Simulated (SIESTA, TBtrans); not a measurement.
# Green-function transport: 13 atomic layers of GaAs(001), As-terminated, between Ag(100) leads (relaxed at zero bias, lead layers held)

A study of how the conductance of 13 atomic layers of GaAs(001), As-terminated, between Ag(100) leads (relaxed at zero bias, lead layers held) changes with the level of theory. The current runs along the third cell vector; the first and last atoms are layers of the leads.

Calculated with SIESTA 5.4.2 and TBtrans 5.4.2; PBE, numerical atomic orbitals (DZP), PseudoDojo norm-conserving files converted to PSML; other levels are named step by step, in the first sound run; inputs show where later runs differ.

Report form: the programs' logs are mostly left out.

### 1. Set-up

The cell holds 39 atoms: 26 Ag, 7 As and 6 Ga. Cell: a = 4.150 Å, b = 4.150 Å, c = 45.346 Å, α = 90.0°, β = 90.0°, γ = 90.0°. Regions: left electrode layer, 8 atoms (8 Ag); scattering region, 23 atoms (10 Ag, 7 As and 6 Ga); right electrode layer, 8 atoms (8 Ag). The structure's axis is c.

### 2. Relaxing the channel

The cell was put together by a script, and a conductance hangs on how the channel binds, so the channel relaxes first, in a cell of fixed length. The input lists the atoms that are held; the electrode layers are among them, since they must match the electrode run.

Contents of RELAX.fdf:

```
SystemLabel RELAX
NumberOfAtoms 39
NumberOfSpecies 3
%block ChemicalSpeciesLabel
  1 47 Ag
  2 33 As
  3 31 Ga
%endblock ChemicalSpeciesLabel
LatticeConstant 1.0 Ang
%block LatticeVectors
  4.150000 0.000000 0.000000
  0.000000 4.150000 0.000000
  0.000000 0.000000 45.345994
%endblock LatticeVectors
AtomicCoordinatesFormat Ang
%block AtomicCoordinatesAndAtomicSpecies
  0.000000 0.000000 1.037500 1
  2.075000 2.075000 1.037500 1
  2.075000 0.000000 3.112500 1
  0.000000 2.075000 3.112500 1
  0.000000 0.000000 5.187500 1
  2.075000 2.075000 5.187500 1
  2.075000 0.000000 7.262500 1
  0.000000 2.075000 7.262500 1
  0.000000 0.000000 9.337500 1
  2.075000 2.075000 9.337500 1
  2.075000 0.000000 11.412500 1
  0.000000 2.075000 11.412500 1
  0.000000 0.000000 13.171129 2
  2.075000 0.000000 14.581857 3
  2.075000 2.075000 15.992585 2
  0.000000 2.075000 17.403313 3
  0.000000 0.000000 18.814041 2
  2.075000 0.000000 20.224769 3
  2.075000 2.075000 21.635497 2
  0.000000 2.075000 23.046225 3
  0.000000 0.000000 24.456953 2
  2.075000 0.000000 25.867682 3
  2.075000 2.075000 27.278410 2
  0.000000 2.075000 28.689138 3
  0.000000 0.000000 30.099866 2
  2.075000 0.000000 31.858494 1
  0.000000 2.075000 31.858494 1
  0.000000 0.000000 33.933494 1
  2.075000 2.075000 33.933494 1
  2.075000 0.000000 36.008494 1
  0.000000 2.075000 36.008494 1
  0.000000 0.000000 38.083494 1
  2.075000 2.075000 38.083494 1
  2.075000 0.000000 40.158494 1
  0.000000 2.075000 40.158494 1
  0.000000 0.000000 42.233494 1
  2.075000 2.075000 42.233494 1
  2.075000 0.000000 44.308494 1
  0.000000 2.075000 44.308494 1
%endblock AtomicCoordinatesAndAtomicSpecies
XC.Functional GGA
XC.Authors PBE
PAO.BasisSize DZP
PAO.EnergyShift 0.01 Ry
PAO.SplitNorm 0.15
Mesh.Cutoff 200 Ry
ElectronicTemperature 1200 K
Spin non-polarized
MaxSCFIterations 100
SCF.MustConverge false
SCF.DM.Tolerance 0.001
SCF.H.Tolerance 0.01 eV
SCF.Mixer.Method Pulay
SCF.Mixer.Weight 0.1
SCF.Mixer.History 8
WriteMullikenPop 1
%block kgrid.MonkhorstPack
  3 0 0 0.0
  0 3 0 0.0
  0 0 1 0.0
%endblock kgrid.MonkhorstPack
MD.TypeOfRun Broyden
MD.Steps 14
MD.MaxForceTol 0.1 eV/Ang
MD.MaxDispl 0.15 Ang
Geometry.Must.Converge false
WriteForces true
WriteMDXmol true
%block Geometry.Constraints
  atom [1 -- 8]
  atom [32 -- 39]
%endblock Geometry.Constraints
```

On the command line:

```
> OMP_NUM_THREADS=1 mpirun -n 4 siesta RELAX.fdf > relax.out
```

Wall time 5.7 min (4 MPI ranks of Arm Neoverse V1, shared host); peak memory 1.1 GiB.

Relaxation path:

```csv
step,energy less that of the first step (eV)
1,0.0000
2,-0.0224
3,-0.1245
4,-0.1290
```

The atoms that moved most (Å):

```csv
atom,dx,dy,dz,length
Ag27,0.000,0.000,0.149,0.149
Ag11,0.000,0.000,-0.146,0.146
Ag12,0.000,0.000,0.091,0.091
Ag26,0.000,0.000,-0.089,0.089
Ga14,0.000,0.000,0.055,0.055
Ga24,0.000,0.000,-0.053,0.053
As13,0.000,0.000,0.035,0.035
As15,0.000,0.000,0.033,0.033
```

The relaxed structure:

```xyz
39
Lattice="4.1500 0.0000 0.0000 0.0000 4.1500 0.0000 0.0000 0.0000 45.3460" Properties=species:S:1:pos:R:3 pbc="T T T"
Ag    0.0000    0.0000    1.0375
Ag    2.0750    2.0750    1.0375
Ag    2.0750    0.0000    3.1125
Ag    0.0000    2.0750    3.1125
Ag    0.0000    0.0000    5.1875
Ag    2.0750    2.0750    5.1875
Ag    2.0750    0.0000    7.2625
Ag    0.0000    2.0750    7.2625
Ag    0.0000    0.0000    9.3175
Ag    2.0750    2.0750    9.3094
Ag    2.0750    0.0000   11.2660
Ag    0.0000    2.0750   11.5040
As    0.0000    0.0000   13.2058
Ga    2.0750    0.0000   14.6373
As    2.0750    2.0750   16.0257
Ga    0.0000    2.0750   17.4177
As    0.0000    0.0000   18.8177
Ga    2.0750    0.0000   20.2253
As    2.0750    2.0750   21.6332
Ga    0.0000    2.0750   23.0422
As    0.0000    0.0000   24.4504
Ga    2.0750    0.0000   25.8520
As    2.0750    2.0750   27.2463
Ga    0.0000    2.0750   28.6358
As    0.0000    0.0000   30.0713
Ag    2.0750    0.0000   31.7696
Ag    0.0000    2.0750   32.0075
Ag    0.0000    0.0000   33.9573
Ag    2.0750    2.0750   33.9657
Ag    2.0750    0.0000   36.0176
Ag    0.0000    2.0750   36.0228
Ag    0.0000    0.0000   38.0835
Ag    2.0750    2.0750   38.0835
Ag    2.0750    0.0000   40.1585
Ag    0.0000    2.0750   40.1585
Ag    0.0000    0.0000   42.2335
Ag    2.0750    2.0750   42.2335
Ag    2.0750    0.0000   44.3085
Ag    0.0000    2.0750   44.3085
```

This step gave:

- free energy: -142321.3715 eV
- Fermi energy: -2.737 eV
- orbitals: 728
- largest force component on a free atom: 0.08636 eV/Å
- geometry steps: 5

The path lists 4 of the run's 5 geometries; the energy of the last one is missing from the table. From the first geometry to the last the energy changes by -0.156 eV.

### 3. Bulk run of the lead

This step: PBE, numerical atomic orbitals (DZP), PseudoDojo norm-conserving files converted to PSML; periodic bulk run (SIESTA 5.4.2).

System of this step: principal layer of the lead. The cell holds 8 atoms: 8 Ag. Cell: a = 4.150 Å, b = 4.150 Å, c = 8.300 Å, α = 90.0°, β = 90.0°, γ = 90.0°. The structure's axis is c.

First the electrode alone: a periodic run of one principal layer, saved for the self-energies. Its Fermi level is the reference for all that follows.

Contents of ELEC.fdf:

```
SystemLabel ELEC
NumberOfAtoms 8
NumberOfSpecies 3
%block ChemicalSpeciesLabel
  1 47 Ag
  2 33 As
  3 31 Ga
%endblock ChemicalSpeciesLabel
LatticeConstant 1.0 Ang
%block LatticeVectors
  4.150000 0.000000 0.000000
  0.000000 4.150000 0.000000
  0.000000 0.000000 8.300000
%endblock LatticeVectors
AtomicCoordinatesFormat Ang
%block AtomicCoordinatesAndAtomicSpecies
  0.000000 0.000000 1.037500 1
  2.075000 2.075000 1.037500 1
  2.075000 0.000000 3.112500 1
  0.000000 2.075000 3.112500 1
  0.000000 0.000000 5.187500 1
  2.075000 2.075000 5.187500 1
  2.075000 0.000000 7.262500 1
  0.000000 2.075000 7.262500 1
%endblock AtomicCoordinatesAndAtomicSpecies
XC.Functional GGA
XC.Authors PBE
PAO.BasisSize DZP
PAO.EnergyShift 0.01 Ry
PAO.SplitNorm 0.15
Mesh.Cutoff 300 Ry
ElectronicTemperature 300 K
Spin non-polarized
MaxSCFIterations 200
SCF.MustConverge true
SCF.DM.Tolerance 0.0001
SCF.H.Tolerance 0.001 eV
SCF.Mixer.Method Pulay
SCF.Mixer.Weight 0.05
SCF.Mixer.History 10
WriteMullikenPop 1
%block kgrid.MonkhorstPack
  6 0 0 0.0
  0 6 0 0.0
  0 0 12 0.0
%endblock kgrid.MonkhorstPack
Diag.ParallelOverK true
TS.HS.Save true
TS.DE.Save true
```

On the command line:

```
> OMP_NUM_THREADS=1 mpirun -n 4 siesta ELEC.fdf > periodic.lead.out
```

Wall time 26 s (4 MPI ranks); peak memory 0.83 GiB.

Numbers from this step:

```
free energy                                    : -33737.1020 eV
Fermi energy                                   : -2.106 eV
orbitals                                       : 152
largest coupling past the next principal layer : 0 eV
```

SIESTA lists orbital radii in bohr. The longest on the lead's atoms, 6.90 bohr, is 3.65 Å, so two such orbitals overlap up to 7.30 Å; the nearest atoms of layers two apart are 10.58 Å apart. The projectors of the pseudopotentials let the Hamiltonian reach a little farther than the overlap.

The open system couples each principal layer to its neighbours alone. The stored Hamiltonian has no element past the next layer.

### 4. Self-consistent junction, 0 V, case PBE, DZP, periodic

This step: PBE, numerical atomic orbitals (DZP), PseudoDojo norm-conserving files converted to PSML; periodic run of the junction (SIESTA 5.4.2).

System of this step: 13 atomic layers of GaAs(001), As-terminated, between Ag(100) leads as built, then relaxed. The cell holds 39 atoms: 26 Ag, 7 As and 6 Ga. Cell: a = 4.150 Å, b = 4.150 Å, c = 45.346 Å, α = 90.0°, β = 90.0°, γ = 90.0°. Regions: left electrode layer, 8 atoms (8 Ag); scattering region, 23 atoms (10 Ag, 7 As and 6 Ga); right electrode layer, 8 atoms (8 Ag). The structure's axis is c.

The junction runs as a periodic cell, and its Hamiltonian is saved for the transmission.

Contents of DEV.fdf:

```
SystemLabel DEV
NumberOfAtoms 39
NumberOfSpecies 3
%block ChemicalSpeciesLabel
  1 47 Ag
  2 33 As
  3 31 Ga
%endblock ChemicalSpeciesLabel
LatticeConstant 1.0 Ang
%block LatticeVectors
  4.150000 0.000000 0.000000
  0.000000 4.150000 0.000000
  0.000000 0.000000 45.345994
%endblock LatticeVectors
AtomicCoordinatesFormat Ang
%block AtomicCoordinatesAndAtomicSpecies
  0.000000 0.000000 1.037500 1
  2.075000 2.075000 1.037500 1
  2.075000 0.000000 3.112500 1
  0.000000 2.075000 3.112500 1
  0.000000 0.000000 5.187500 1
  2.075000 2.075000 5.187500 1
  2.075000 0.000000 7.262500 1
  0.000000 2.075000 7.262500 1
  0.000000 0.000000 9.317478 1
  2.075000 2.075000 9.309435 1
  2.075000 0.000000 11.266047 1
  0.000000 2.075000 11.503991 1
  0.000000 0.000000 13.205822 2
  2.075000 0.000000 14.637318 3
  2.075000 2.075000 16.025659 2
  0.000000 2.075000 17.417672 3
  -0.000000 -0.000000 18.817731 2
  2.075000 -0.000000 20.225284 3
  2.075000 2.075000 21.633194 2
  -0.000000 2.075000 23.042151 3
  0.000000 -0.000000 24.450400 2
  2.075000 0.000000 25.851957 3
  2.075000 2.075000 27.246304 2
  0.000000 2.075000 28.635817 3
  -0.000000 0.000000 30.071270 2
  2.075000 0.000000 31.769583 1
  0.000000 2.075000 32.007528 1
  -0.000000 0.000000 33.957280 1
  2.075000 2.075000 33.965730 1
  2.075000 0.000000 36.017574 1
  0.000000 2.075000 36.022816 1
  0.000000 0.000000 38.083494 1
  2.075000 2.075000 38.083494 1
  2.075000 0.000000 40.158494 1
  0.000000 2.075000 40.158494 1
  0.000000 0.000000 42.233494 1
  2.075000 2.075000 42.233494 1
  2.075000 0.000000 44.308494 1
  0.000000 2.075000 44.308494 1
%endblock AtomicCoordinatesAndAtomicSpecies
XC.Functional GGA
XC.Authors PBE
PAO.BasisSize DZP
PAO.EnergyShift 0.01 Ry
PAO.SplitNorm 0.15
Mesh.Cutoff 300 Ry
ElectronicTemperature 300 K
Spin non-polarized
MaxSCFIterations 200
SCF.MustConverge true
SCF.DM.Tolerance 0.0001
SCF.H.Tolerance 0.001 eV
SCF.Mixer.Method Pulay
SCF.Mixer.Weight 0.05
SCF.Mixer.History 10
WriteMullikenPop 1
%block kgrid.MonkhorstPack
  6 0 0 0.0
  0 6 0 0.0
  0 0 2 0.0
%endblock kgrid.MonkhorstPack
%block TS.Elecs
  Left
  Right
%endblock TS.Elecs
%block TS.Elec.Left
  HS ELEC.TSHS
  DM-init bulk
  chemical-potential Left
  semi-inf-direction -A3
  electrode-position 1
  bulk true
  Eta 0.0001 eV
  Out-of-core true
  tbt.Out-of-core false
%endblock TS.Elec.Left
%block TS.Elec.Right
  HS ELEC.TSHS
  DM-init bulk
  chemical-potential Right
  semi-inf-direction +A3
  electrode-position end -1
  bulk true
  Eta 0.0001 eV
  Out-of-core true
  tbt.Out-of-core false
%endblock TS.Elec.Right
%block TS.ChemPots
  Left
  Right
%endblock TS.ChemPots
%block TS.ChemPot.Left
  mu V/2
  contour.eq
    begin
      C-Left
      T-Left
    end
%endblock TS.ChemPot.Left
%block TS.Contour.C-Left
  part circle
  from -110.0 eV + V/2 to -10 kT + V/2
  points 40
  method g-legendre
%endblock TS.Contour.C-Left
%block TS.Contour.T-Left
  part tail
  from prev to inf
  points 10
  method g-fermi
%endblock TS.Contour.T-Left
%block TS.ChemPot.Right
  mu -V/2
  contour.eq
    begin
      C-Right
      T-Right
    end
%endblock TS.ChemPot.Right
%block TS.Contour.C-Right
  part circle
  from -110.0 eV - V/2 to -10 kT - V/2
  points 40
  method g-legendre
%endblock TS.Contour.C-Right
%block TS.Contour.T-Right
  part tail
  from prev to inf
  points 10
  method g-fermi
%endblock TS.Contour.T-Right
TS.Elecs.Neglect.Principal true
TS.Contours.Eq.Pole 2.5 eV
%block TS.Contours.nEq
  neq
%endblock TS.Contours.nEq
%block TS.Contour.nEq.neq
  part line
  from -|V|/2 - 5 kT to |V|/2 + 5 kT
  delta 0.02 eV
  method mid-rule
%endblock TS.Contour.nEq.neq
Diag.ParallelOverK true
SaveElectrostaticPotential true
DM.UseSaveDM true
SolutionMethod diagon
TS.HS.Save true
```

On the command line:

```
> OMP_NUM_THREADS=1 mpirun -n 4 siesta DEV.fdf > periodic.scf0.out
```

Elapsed: 9.3 min, on 4 MPI ranks; peak memory 1.7 GiB.

Numbers from this step:

```
free energy  : -142323.1085 eV
Fermi energy : -2.807 eV
orbitals     : 728
lead step    : -0.007673 eV
```

This run is periodic; the leads' self-energies come in only at the next step. Counted from each run's Fermi level, the end layer's on-site energies lie 0.0077 eV from those of the bulk electrode, a small step on average.

### 5. T(E) at 0 V, case PBE, DZP, periodic

This step: PBE, numerical atomic orbitals (DZP), PseudoDojo norm-conserving files converted to PSML; Hamiltonian of the periodic cell between leads' self-energies (TBtrans 5.4.2).

With the Hamiltonian fixed, the transmission follows on an energy grid along the real axis; no further self-consistency is needed.

Contents of TBT.fdf:

```
TS.Voltage 0 eV
TBT.HS DEV.TSHS
%block TBT.k
  12 0 0 0.0
  0 12 0 0.0
  0 0 1 0.0
%endblock TBT.k
%block TBT.Contour.line
  from -1.02 eV to 1.02 eV
  delta 0.04 eV
  method mid-rule
%endblock TBT.Contour.line
TBT.T.Bulk true
TBT.DOS.Gf true
TBT.T.Eig 0
TBT.Elecs.Eta 0.0001 eV
%include DEV.fdf
```

On the command line:

```
> OMP_NUM_THREADS=1 mpirun -n 4 tbtrans TBT.fdf > periodic.tbt0.out
```

Wall time 6.5 min (4 MPI ranks); peak memory 0.25 GiB.

Numbers from this step:

```
transmission at the Fermi level : 0.04348
open channels of the lead       : 1.840
conductance                     : 0.02832 G₀
conductance per area            : 1.27e13 S/m²
```

One spin. Transmission against energy, zero at the Fermi level:

```csv
energy (eV),transmission
-1.000,0.173
-0.960,0.132
-0.880,0.125
-0.840,0.139
-0.800,0.120
-0.720,0.0690
-0.680,0.0605
-0.640,0.0472
-0.560,0.0226
-0.520,0.0233
-0.440,0.0587
-0.400,0.0762
-0.360,0.0540
-0.280,0.0238
-0.240,0.0212
-0.200,0.0198
-0.120,0.0245
-0.080,0.0241
-0.040,0.0222
0.000,0.0435
0.040,0.0200
0.080,0.0201
0.120,0.0205
0.200,0.0223
0.240,0.0237
0.280,0.0259
0.360,0.0300
0.400,0.0324
0.440,0.0353
0.520,0.0430
0.560,0.0475
0.640,0.0575
0.680,0.0630
0.720,0.0688
0.800,0.0828
0.840,0.0917
0.880,0.102
0.960,0.129
1.000,0.144
```

At the mean Fermi level; k in fractions of b1, b2. Transmission by k, the first 40 of 74 rows:

```csv
k1,k2,weight,t
-0.4167,0,0.01389,0.1068
-0.3333,0,0.01389,0.06729
-0.25,0,0.01389,0.05956
-0.1667,0,0.01389,0.03392
-0.08333,0,0.01389,0.08346
0,0,0.006944,0.9929
0.5,0,0.006944,0.1011
-0.4167,0.08333,0.01389,0.008672
-0.3333,0.08333,0.01389,0.008046
-0.25,0.08333,0.01389,0.007939
-0.1667,0.08333,0.01389,0.004764
-0.08333,0.08333,0.01389,0.8452
0,0.08333,0.01389,0.08423
0.08333,0.08333,0.01389,0.8452
0.1667,0.08333,0.01389,0.004764
0.25,0.08333,0.01389,0.007939
0.3333,0.08333,0.01389,0.008046
0.4167,0.08333,0.01389,0.008672
0.5,0.08333,0.01389,0.008109
-0.4167,0.1667,0.01389,7.61e-5
-0.3333,0.1667,0.01389,2.73e-4
-0.25,0.1667,0.01389,6.44e-4
-0.1667,0.1667,0.01389,6.06e-4
-0.08333,0.1667,0.01389,0.004698
0,0.1667,0.01389,0.03382
0.08333,0.1667,0.01389,0.004698
0.1667,0.1667,0.01389,6.06e-4
0.25,0.1667,0.01389,6.44e-4
0.3333,0.1667,0.01389,2.73e-4
0.4167,0.1667,0.01389,7.61e-5
0.5,0.1667,0.01389,1.53e-5
-0.4167,0.25,0.01389,8.39e-6
-0.3333,0.25,0.01389,1.82e-5
-0.25,0.25,0.01389,6.82e-6
-0.1667,0.25,0.01389,6.48e-4
-0.08333,0.25,0.01389,0.007843
0,0.25,0.01389,0.05796
0.08333,0.25,0.01389,0.007843
0.1667,0.25,0.01389,6.48e-4
0.25,0.25,0.01389,6.82e-6
```

Mulliken DOS an atom, one spin over height of the atomic layer and energy from the Fermi level.

Ten even steps from '_' (0.009 states/eV) to '@' (0.329 states/eV), each cell a mean:
```
--::::::......______......::::::----
--::::::..______________..::::::----
--::::::..______________..::::::----
--::::....______________....::::----
--::::....______________....::::----
--::::....______________....::::----
--::::....______________....::::----
----==....______________....==--====
----==....______________....==::----
----==....______________....==::----
----**....______________....**------
----**..::______________::..**------
--==##....______________....##------
--==%%....______________....%%==----
--==##..::______________::..##==----
--==%%..::__..______..__::..%%======
----++....__..______..__::..++------
::--++..::__..______..__::..++----::
::--++..::__..__..__..__::..++--::::
::==%%::::..::..::..::..::::%%==--::
--==@@::--::::..::..::::--::@@==--::
----##::--::--..--..--::--::##------
```
Columns: height of the atomic layer (Å) from 9.31 to 36.0 (not evenly spaced); rows upwards: energy from the Fermi level (eV) from -1 to 1.

One spin. Open channels of the lead against energy, zero at the Fermi level:

```csv
energy (eV),open channels of the lead
-1.000,1.53
-0.960,1.56
-0.880,1.56
-0.840,1.62
-0.800,1.67
-0.720,1.67
-0.680,1.67
-0.640,1.67
-0.560,1.70
-0.520,1.70
-0.440,1.76
-0.400,1.76
-0.360,1.81
-0.280,1.78
-0.240,1.78
-0.200,1.84
-0.120,1.84
-0.080,1.84
-0.040,1.84
0.000,1.84
0.040,1.84
0.080,1.84
0.120,1.78
0.200,1.81
0.240,1.87
0.280,1.92
0.360,1.98
0.400,1.98
0.440,1.87
0.520,1.92
0.560,1.92
0.640,1.92
0.680,1.92
0.720,1.92
0.800,1.98
0.840,1.98
0.880,1.98
0.960,1.92
1.000,1.92
```

One spin; device region. The density of states, device by energy, zero at the Fermi level; read off at these points:

```csv
energy (eV),"density of states, device (states/eV)"
-1.000,2.75
-0.960,2.69
-0.920,3.14
-0.880,2.96
-0.840,2.89
-0.800,2.66
-0.720,2.10
-0.680,1.99
-0.640,1.96
-0.560,1.96
-0.520,2.02
-0.440,2.54
-0.400,2.83
-0.360,2.44
-0.280,2.25
-0.240,2.09
-0.200,2.35
-0.120,2.18
-0.080,1.89
-0.040,1.75
0.000,3.77
0.040,1.75
0.080,1.62
0.120,1.71
0.200,1.58
0.240,1.84
0.280,1.92
0.360,2.06
0.400,1.70
0.440,1.57
0.520,1.70
0.560,1.71
0.640,1.72
0.680,1.73
0.720,1.73
0.800,1.75
0.840,1.77
0.880,1.78
0.960,1.88
1.000,1.93
```

The conductance is 0.0283 G0. That is a thermal mean; T at the Fermi level itself gives 0.0435 G0, and T(E) is not smooth near it. By hand: With G0 = 2e²/h = 77.48 µS, G = 0.0283 × 77.48 µS = 2.19 µS, a resistance of 456 kΩ a cell. Per area that is a resistance of 0.0785 Ω µm². The largest transmission lies at normal incidence, 0.99.

[end of part 1 of 2]

[Logs are printed without paths, hosts, clocks, repeated set-up lines and the standing remarks that a program may print on its own settings, such as how far it seeks lower states.]

[Hosts, paths, dates, database ids (printed as entryN), source tags and the programs' standing remarks are cut or masked in the printed files.]
